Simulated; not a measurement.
# Dielectric response of Li2S (111) films, part 4 of 5

Wanted: ε of antifluorite Li2S (111) by finite fields on slabs, and the band edges against the vacuum where run.

Plane-wave DFT, PBE, built-in PAW (set soft_1); PAW set soft_1 (the session's first sound run).

So far, gap on the k-mesh (eV): step 2 (relaxing the slab, 6 atoms, units 2) 3.58; step 14 (relaxing in the field, 9 atoms, units 3, field -0.05 V/Å) 3.59; step 16 (relaxation, 15 atoms, units 5) 3.59; step 17 (atoms held, 15 atoms, units 5, field 0.05 V/Å) 3.50; step 18 (atoms held, 15 atoms, units 5, field -0.05 V/Å) 3.50.

### Step 19. Response with the atoms held, 15 atoms, units 5

This step: plane-wave DFT, PBE, built-in PAW (set soft_1); response to a field along the normal, atoms held; PAW set soft_1.

Local field over the applied field, running mean. From the potentials at -0.05 and 0.05 V/Å; running mean over 3.302 Å, taken twice. The local field over applied field by z:

z (Å), local field over applied field and a bar from the least value:
```
        5      0.985 ##############################
        6      0.931 ############################
        7      0.801 ######################
        8      0.604 ##############
        9      0.410 #######
       10      0.287 ##
       11      0.245 
       12      0.248 
       13      0.254 
       14      0.257 
       15      0.258 #
       16      0.259 #
       17      0.259 #
       18      0.258 #
       19      0.257 
       20      0.253 
       21      0.247 
       22      0.247 
       23      0.299 ##
       24      0.434 ########
       25      0.634 ################
       26      0.824 #######################
       27      0.943 ############################
       28      0.988 ##############################
```

The induced dipole is that of a conductor 12.82 Å thick.

### Step 20. Relaxing in the field, 15 atoms, units 5, field 0.05 V/Å

This step: plane-wave DFT, PBE, built-in PAW (set soft_1); PAW set soft_1.

The same pair of relaxations in the field for this thickness.

The input, input.yaml:

```yaml
crystal:
  lattice:
    - [4.0446507879, -2.9e-09, 0.0]
    - [-2.0223253915, 3.5027703332, 0.0]
    - [0.0, 0.0, 32.8609959289]
  atoms:
    - { symbol: Li, position: [0.6666666667, 0.3333333333, 0.2796664855] }
    - { symbol: S, position: [0.3333333333, 0.6666666667, 0.2989774981] }
    - { symbol: Li, position: [0.0, 0.0, 0.3252210475] }
    - { symbol: Li, position: [0.3333333333, 0.6666666667, 0.374536346] }
    - { symbol: S, position: [0.0, 0.0, 0.3998985034] }
    - { symbol: Li, position: [0.6666666667, 0.3333333333, 0.4248374539] }
    - { symbol: Li, position: [0.0, 0.0, 0.4750210885] }
    - { symbol: S, position: [0.6666666667, 0.3333333333, 0.5000000008] }
    - { symbol: Li, position: [0.3333333333, 0.6666666667, 0.5249789124] }
    - { symbol: Li, position: [0.6666666667, 0.3333333333, 0.5751625467] }
    - { symbol: S, position: [0.3333333333, 0.6666666667, 0.6001014979] }
    - { symbol: Li, position: [0.0, 0.0, 0.6254636539] }
    - { symbol: Li, position: [0.3333333333, 0.6666666667, 0.674778952] }
    - { symbol: S, position: [0.0, 0.0, 0.7010225011] }
    - { symbol: Li, position: [0.6666666667, 0.3333333333, 0.7203335126] }
kpoints:
  mp_grid: { grid: [6, 6, 1] }
hamiltonian:
  xc: pbe
  pseudopotentials: { kind: paw, paw: { folder: soft_1 } }
scf:
  occupations: { method: fixed }
  convergence: { dr2_threshold: 1.0e-10 }
efield:
  axis: 3
  dipole_correction: true
  ramp_position: 0.97
  ramp_width: 0.06
  amplitude: 0.05
relax:
  f_tol: 0.0006
  max_steps: 70
output:
  write_potential: true
  write_density: true
  volumetric_format: npy
```

Run with:

```bash
dft run input.yaml --threads 4 --pin off --max-ram 8192MiB --backend cpu --events-out ev --progress --plain --runs-dir out
```

Numbers of over 12 decimals in the logs are rounded to 6 here.

What it wrote:

```text
[...]
Crystal: 15 atoms, lattice volume = 465.558 Å³
Basis set: ecut = 420 eV, 9121 PW (Γ), exchange–correlation on 60×60×450 points (8 copies of the dense FFT grid, shifted against one another)
Bands: 45, of which v1, the nominal top of the filled ones, is band 30 counted from 1 (29 counted from 0)
Symmetry: 6 space group operations
k-points: 7 of 36 (time reversal used)
[...]
- { symbol: S, position: [0.666667, 0.333333, 0.499920] }
    - { symbol: Li, position: [0.333333, 0.666667, 0.525006] }
    - { symbol: Li, position: [0.666667, 0.333333, 0.575191] }
    - { symbol: S, position: [0.333333, 0.666667, 0.600032] }
    - { symbol: Li, position: [0, 0, 0.625498] }
    - { symbol: Li, position: [0.333333, 0.666667, 0.674813] }
    - { symbol: S, position: [0, 0, 0.700952] }
    - { symbol: Li, position: [0.666667, 0.333333, 0.720479] }
[key lines of the parts left out:]
SCF converged after 6 iterations
Free energy (F): -6576.945774 eV
Fermi energy:    -1.202205 eV
Dipole field:    D = 0.023387 V/Å  (p = 0.060171 e·Å, saw-weighted, corrected)
```

Run time: 7.3 s. Hardware: 4 threads of Intel Xeon Platinum 8559C (Emerald Rapids), shared host; peak memory 0.8 GiB.

The relaxation took 3 steps and lowered the energy by 2.5e-4 eV; the largest force on the free atoms ends at 1.7e-4 eV/Å.

The dipole is 0.0602 e·Å, and the gap on the mesh 3.569 eV.

### Step 21. Field on, atoms free, 15 atoms, units 5, field -0.05 V/Å

The opposite sign, again from the field-free geometry; the difference of the two cancels what relaxes without a field.

input.yaml, as its differences from that of step 20:

```diff
@@ -34,3 +34,3 @@
   ramp_width: 0.06
-  amplitude: 0.05
+  amplitude: -0.05
 relax:
```

What it wrote:

```text
[...]
Crystal: 15 atoms, lattice volume = 465.558 Å³
Basis set: ecut = 420 eV, 9121 PW (Γ), exchange–correlation on 60×60×450 points (8 copies of the dense FFT grid, shifted against one another)
Bands: 45, of which v1, the nominal top of the filled ones, is band 30 counted from 1 (29 counted from 0)
Symmetry: 6 space group operations
k-points: 7 of 36 (time reversal used)
[...]
- { symbol: S, position: [0.666667, 0.333333, 0.500080] }
    - { symbol: Li, position: [0.333333, 0.666667, 0.524959] }
    - { symbol: Li, position: [0.666667, 0.333333, 0.575145] }
    - { symbol: S, position: [0.333333, 0.666667, 0.600191] }
    - { symbol: Li, position: [0, 0, 0.625460] }
    - { symbol: Li, position: [0.333333, 0.666667, 0.674773] }
    - { symbol: S, position: [0, 0, 0.701132] }
    - { symbol: Li, position: [0.666667, 0.333333, 0.720231] }
[key lines of the parts left out:]
SCF converged after 6 iterations
Free energy (F): -6576.945774 eV
Fermi energy:    -1.202205 eV
Dipole field:    D = -0.023387 V/Å  (p = -0.060171 e·Å, saw-weighted, corrected)
```

Elapsed: 6.9 s, on 4 threads; peak memory 0.8 GiB.

The relaxation took 3 steps and lowered the energy by 2.5e-4 eV; the largest force on the free atoms ends at 1.7e-4 eV/Å.

The dipole is -0.0602 e·Å, and the gap on the mesh 3.569 eV.

### Step 22. Response with the atoms relaxed, 15 atoms, units 5

This step: plane-wave DFT, PBE, built-in PAW (set soft_1); response to a field along the normal, atoms relaxed; PAW set soft_1.

Local field over the applied field, running mean. From the potentials at -0.05 and 0.05 V/Å; running mean over 3.302 Å, taken twice. Local field over applied field against z:

```
z (Å)  local field over applied field
  4.5                           0.995
  5.0                           0.987
  5.5                           0.970
  6.0                           0.908
  6.5                           0.805
  7.0                           0.713
  7.5                           0.616
  8.0                           0.486
  8.5                           0.350
  9.0                           0.225
  9.5                           0.181
 10.0                           0.165
 10.5                           0.123
 11.0                           0.107
 11.5                           0.117
 12.0                           0.135
 12.5                           0.150
 13.0                           0.139
 13.5                           0.131
 14.0                           0.130
 14.5                           0.129
 15.0                           0.129
 15.5                           0.128
 16.0                           0.128
 16.5                           0.129
 17.0                           0.128
 17.5                           0.128
 18.0                           0.129
 18.5                           0.129
 19.0                           0.130
 19.5                           0.132
 20.0                           0.144
 20.5                           0.149
 21.0                           0.129
 21.5                           0.113
 22.0                           0.107
 22.5                           0.136
 23.0                           0.172
 23.5                           0.186
 24.0                           0.255
 24.5                           0.388
 25.0                           0.523
 25.5                           0.647
 26.0                           0.736
 26.5                           0.834
 27.0                           0.933
 27.5                           0.976
 28.0                           0.990
 28.5                           0.995
```

The induced dipole is that of a conductor 15.37 Å thick.

### Step 23. Electronic ε from the series

This step: plane-wave DFT, PBE, built-in PAW (set soft_1); permittivity from the thickness series, atoms held; PAW set soft_1.

Each added layer adds t(1 − 1/ε) to the dipole term, so the slope against thickness gives ε without a choice of where the film ends.

This step gave:

```yaml
slope: 0.7417
intercept_of_the_fit: 2.082 Å
eps_of_the_interior: 3.871
```

The equivalent conductor thickness by distance between the outer atoms:

```
distance between the outer atoms (Å)  equivalent conductor thickness (Å)
                                4.61                                5.50
                                7.90                                7.94
                               14.48                                12.8
```

By hand, from the thinnest and the thickest film: slope = (12.821 − 5.498) / (14.481 − 4.607) = 0.742, so ε = 1/(1 − 0.742) = 3.87.

### Step 24. Static ε from the series

This step: plane-wave DFT, PBE, built-in PAW (set soft_1); permittivity from the thickness series, atoms relaxed; PAW set soft_1.

The same fit for the relaxed films. The nearer its slope lies to 1, the more ε hangs on small errors.

Numbers from this step:

| Item | Value |
| --- | --- |
| slope | 0.8710 |
| intercept of the fit | 2.757 Å |
| ε of the interior | 7.749 |

Equivalent conductor thickness against distance between the outer atoms:

```
distance between the outer atoms (Å)  equivalent conductor thickness (Å)
                                4.61                                6.77
                                7.90                                9.64
                               14.48                                15.4
```

By hand, from the thinnest and the thickest film: slope = (15.371 − 6.769) / (14.482 − 4.607) = 0.871, so ε = 1/(1 − 0.871) = 7.76. One nm of such a film has the capacitance of 3.9/7.76 = 0.50 nm of SiO₂ (its equivalent oxide thickness).

### Step 25. The bulk crystal

This step: plane-wave DFT, PBE, built-in PAW (set soft_1); PAW set soft_1.

System of this step: antifluorite Li2S. Symmetry: Fm-3m, No. 225, cubic system. The conventional cell has a = 5.720 Å, b = 5.720 Å, c = 5.720 Å, α = 90.00°, β = 90.00°, γ = 90.00°. Nearest to S lie 8 Li at 2.48 Å. Nearest to Li lie 4 S at 2.48 Å. Farther neighbours and most contacts between anions are not listed.

Band edges are better read in the bulk than in a thin slab, where confinement and surface states shift them. The bulk run gives them against its mean potential.

The input, input.yaml:

```yaml
crystal:
  lattice:
    - [0.0, 2.86, 2.86]
    - [2.86, 0.0, 2.86]
    - [2.86, 2.86, 0.0]
  atoms:
    - { symbol: S, position: [0.0, 0.0, 0.0] }
    - { symbol: Li, position: [0.25, 0.25, 0.25] }
    - { symbol: Li, position: [0.75, 0.75, 0.75] }
kpoints:
  mp_grid: { grid: [8, 8, 8] }
  band_path: { path: [VBM, CBM], npoints: 1 }
hamiltonian:
  xc: pbe
  pseudopotentials: { kind: paw, paw: { folder: soft_1 } }
scf:
  occupations: { method: fixed }
  convergence: { dr2_threshold: 1.0e-09 }
output:
  eigenvalues: true
checkpoint:
  write: bulk.run
  compress: false
  write_wavefunctions: false
```

What it wrote:

```text
[...]
Crystal: 3 atoms, lattice volume = 46.787 Å³
Basis set: ecut = 420 eV, 941 PW (Γ)
Bands: 10, of which v1, the nominal top of the filled ones, is band 6 counted from 1 (5 counted from 0)
Symmetry: 48 space group operations
[...]
k-points: 29 of 512
[...]
SCF iter   1: F=—  HF=-1315.547109 eV  |F-HF|=—  |Δ(HF+E_count)|=         —  Δρ=2.55e-2  dr2=3.00e-1  ethr=3.10e-3  ⟨swp⟩=4.9  Hψ=1817  notcnv=0  defer=45
[...]
SCF iter   8: F=-1315.506722 eV  HF=-1315.506722 eV  |F-HF|=4.55e-12  |Δ(HF+E_count)|=  3.17e-10  Δρ=2.48e-7  dr2=1.24e-11  ethr=8.33e-12  ⟨swp⟩=4.7  Hψ=1254  notcnv=0
SCF 1 converged in 8 iterations: F = -1315.506722 eV  dr2 = 1.24e-11
[...]
SCF converged after 8 iterations
Free energy (F): -1315.506722 eV
[...]
Internal energy: -1315.506722 eV  (E = F + TS)
E sigma→0 (E₀):  -1315.506722 eV
Fermi energy:    2.245475 eV
[...]
--- Band table (eV; the first three rows and the last of 29) ---
[...]
```

Elapsed: 0.58 s, on 4 threads; peak memory 0.32 GiB.

Numbers from this step:

- gap on the k-mesh: 3.399 eV
- gap along the path: 3.399 eV
- smallest direct gap along the path: 4.208 eV
- gap, the smaller of path and mesh: 3.399 eV

The gap is 3.40 eV.

### Step 26. Band edges against the vacuum, levels PBE

This step: plane-wave DFT, PBE, built-in PAW (set soft_1); band edges against the vacuum, bulk levels by PBE; PAW set soft_1.

System of this step: Li2S (111), 5 units. The cell holds 15 atoms: 10 Li and 5 S. Cell: a = 4.045 Å, b = 4.045 Å, c = 32.861 Å, α = 90.0°, β = 90.0°, γ = 120.0°. It derives from Li2S (antifluorite Li2S). Vacuum lies along c.

The averaged potential in the middle of the thickest slab ties the bulk's levels to the vacuum level.

The input, align.yaml:

```yaml
surface:
  bulk: { run: bulk.run }
  slab: { run: rel5.run, axis: 3 }
  face: plus
  period: 3.30244
```

Run with:

```bash
dft align-bands align.yaml -- --threads 4 --pin off
```

What it wrote:

```text
plus face
ionisation energy 4.656 eV
electron affinity 1.257 eV
  bulk: levels by pbe on the potential of pbe; from 14.78 to 18.08 Å its average varies by 0.0250 eV and climbs by -0.0000; the bulk's density to 0.37 % (its layers are strained against the bulk's: take a thicker slab or side, or run the bulk at their strain); the bulk's run parts from the cell's at basis.xc_grid
  vacuum: slopes by 0.0000 eV/Å; line-up 5.4865 eV
  the slab's own level stands -0.025 eV from the bulk's
  of the slab's run: its band edges are its mesh's, and a band can turn off it. A run with kpoints.band_path: { path: [VBM, CBM], npoints: 1 } finds the zone's
```

It took 0.05 s on 4 threads.

Numbers from this step:

| Quantity | Value |
| --- | --- |
| ionisation energy | 4.656 eV |
| electron affinity | 1.257 eV |
| slab level shift | -0.02470 eV |

Check by hand: ionisation energy less affinity, 4.66 − (1.26) = 3.40 eV, is the bulk gap at this level.

The program warns that the averaged potential varies by 0.03 eV in the slab's middle, which these edges carry as an error.

### Step 27. The bulk with HSE06

This step: plane-wave DFT, HSE06, built-in PAW (set soft_1); PAW set soft_1.

System of this step: antifluorite Li2S. It takes space group Fm-3m (No. 225, cubic). Conventional cell: a = 5.720 Å, b = 5.720 Å, c = 5.720 Å, α = 90.00°, β = 90.00°, γ = 90.00°. S has 8 Li at 2.48 Å nearest. Nearest to Li lie 4 S at 2.48 Å. Farther neighbours and most contacts between anions are not listed.

A hybrid functional removes part of the gap error, and is affordable in the small bulk cell.

input.yaml, the sections that differ from step 25:

```yaml
kpoints:
  mp_grid: { grid: [6, 6, 6] }
hamiltonian:
  xc: hse06
  pseudopotentials: { kind: paw, paw: { folder: soft_1 } }
scf:
  occupations: { method: fixed }
  convergence: { dr2_threshold: 1.0e-08 }
checkpoint:
  write: bulk-hse.run
  compress: false
  write_wavefunctions: false
# crystal, output: as in step 25
```

Run with:

```bash
dft run input.yaml --threads 4 --pin off --max-ram 8192MiB --backend cpu --events-out ev --progress --plain --runs-dir out
```

What it wrote:

```text
[...]
davidson cushion auto → on  (no smearing: the cushion is to keep the highest requested band from converging to the state above it; pin scf.eigensolver.cushion to override)
Crystal: 3 atoms, lattice volume = 46.787 Å³
Basis set: ecut = 420 eV, 941 PW (Γ)
Bands: 10, of which v1, the nominal top of the filled ones, is band 6 counted from 1 (5 counted from 0)
Symmetry: 48 space group operations
[...]
k-points: 16 of 216
[...]
SCF iter   1: F=—  HF=-1315.533275 eV  |F-HF|=—  |Δ(HF+E_count)|=         —  Δρ=2.51e-2  dr2=2.91e-1  ethr=1.00e-1  ⟨swp⟩=5.8  Hψ=617  notcnv=0
[...]
SCF iter   4: F=-1315.504431 eV  HF=-1315.504375 eV  |F-HF|=5.63e-5  |Δ(HF+E_count)|=   9.96e-4  Δρ=4.17e-4  dr2=6.79e-5  ethr=3.90e-5  ⟨swp⟩=3.0  Hψ=423  notcnv=0  defer=1
SCF 1 stopped early in 4 iterations: F = -1315.504431 eV  dr2 = 6.79e-5
[...]
Exchange kernel: α = 0.2500, screened, ω = 0.2079 Å⁻¹, Wigner–Seitz truncation, v(0) = 1046.6790 eV·Å³, q-mesh 6×6×6, nearest image of the exchange supercell L = 24.27 Å, pair-density grid 15×15×15, without the augmentation charges, whose exchange is taken in its separable form by FFT convolution over the k-point mesh (sized by the pseudopotential files, 24×24×24 at the most), smooth part of the exact exchange by density-matrix convolution
Frozen-core exchange: fock
SCF iter   1: F=—  HF=-1316.365761 eV  |F-HF|=—  |Δ(HF+E_count)|=         —  Δρ=2.61e-3  dr2=2.40e-3  ethr=5.66e-6  ⟨swp⟩=5.8  Hψ=796  notcnv=0
[...]
SCF iter   4: F=-1316.366689 eV  HF=-1316.366689 eV  |F-HF|=2.05e-8  |Δ(HF+E_count)|=   6.04e-6  Δρ=1.83e-5  dr2=1.17e-6  ethr=1.86e-7  ⟨swp⟩=3.1  Hψ=417  notcnv=0
SCF 2 stopped early in 4 iterations: F = -1316.366689 eV  dr2 = 1.17e-6
[...]
hybrid outer 1: dexx = +1.684e-3 eV, tail = 4.66e-6 eV
[...]
Frozen-core exchange: fock
SCF iter   1: F=—  HF=-1316.366718 eV  |F-HF|=—  |Δ(HF+E_count)|=         —  Δρ=1.87e-5  dr2=3.61e-7  ethr=1.94e-7  ⟨swp⟩=2.1  Hψ=385  notcnv=0
[...]
SCF iter   3: F=-1316.366718 eV  HF=-1316.366718 eV  |F-HF|=1.98e-9  |Δ(HF+E_count)|=   9.28e-8  Δρ=2.02e-6  dr2=3.45e-9  ethr=2.08e-11  ⟨swp⟩=4.1  Hψ=600  notcnv=0  defer=1
SCF 3 converged in 3 iterations: F = -1316.366718 eV  dr2 = 3.45e-9
hybrid outer 2: dexx = +1.072e-7 eV, tail = 7.63e-9 eV, Δε = 1.10e-3 eV (about 5.37e-5 eV left of the loop's levels)
hybrid SCF converged: 2 outer / 7 inner (+4 warm-up), last move |dexx| = 1.07e-7 eV, tail = 7.63e-9 eV
[...]
Free energy (F): -1316.366718 eV
Frozen-core exchange: fock
[...]
Internal energy: -1316.366718 eV  (E = F + TS)
E sigma→0 (E₀):  -1316.366718 eV
Fermi energy:    1.533691 eV
[...]
--- Band table (eV; the first three rows and the last of 16) ---
[...]
```

Run time: 3.8 s. Hardware: 4 threads; peak memory 1 GiB.

This step gave:

```yaml
gap_on_the_k_mesh: 4.344 eV
```

The gap is 4.34 eV.

### Step 28. Band edges against the vacuum, levels HSE06

This step: plane-wave DFT, PBE, built-in PAW (set soft_1); band edges against the vacuum, bulk levels by HSE06; PAW set soft_1.

System of this step: Li2S (111), 5 units. The cell holds 15 atoms: 10 Li and 5 S. Its edges and angles: a = 4.045 Å, b = 4.045 Å, c = 32.861 Å, α = 90.0°, β = 90.0°, γ = 120.0°. It derives from Li2S (antifluorite Li2S). Vacuum lies along c.

The same line-up with the hybrid's levels.

The input, align.yaml:

```yaml
surface:
  bulk: { run: bulk.run, levels_from: { run: bulk-hse.run } }
  slab: { run: rel5.run, axis: 3 }
  face: plus
  period: 3.30244
```

Run with:

```bash
dft align-bands align.yaml -- --threads 4 --pin off
```

What it wrote:

```text
plus face
ionisation energy 5.367 eV
electron affinity 1.023 eV
  bulk: levels by hse06 on the potential of pbe; from 14.78 to 18.08 Å its average varies by 0.0250 eV and climbs by -0.0000; the bulk's density to 0.37 % (its layers are strained against the bulk's: take a thicker slab or side, or run the bulk at their strain); the bulk's run parts from the cell's at basis.xc_grid, basis.xc_grid of the levels' run
  vacuum: slopes by 0.0000 eV/Å; line-up 5.4865 eV
  of the bulk's run: of the levels' run: its band edges are its mesh's, and a band can turn off it. A run with kpoints.band_path: { path: [VBM, CBM], npoints: 1 } finds the zone's
[...]
```

It took 0.07 s on 4 threads.

This step gave:

| Property | Result |
| --- | --- |
| ionisation energy | 5.367 eV |
| electron affinity | 1.023 eV |

Check by hand: ionisation energy less affinity, 5.37 − (1.02) = 4.34 eV, is the bulk gap at this level.

The program warns that the averaged potential varies by 0.03 eV in the slab's middle, which these edges carry as an error.

(Continued in part 5 of 5.)

[Logs are printed without paths, hosts, clocks, repeated set-up lines and the standing remarks that a program may print on its own settings, such as how far it seeks lower states.]

[Hosts, paths, dates, database ids (printed as entryN), source tags and the programs' standing remarks are cut or masked in the printed files.]

[Maps of the electrostatic potential energy from the program leave out the sawtooth potential of an applied field or a dipole correction, so their vacuum need not be flat; planar profiles and work functions include it.]
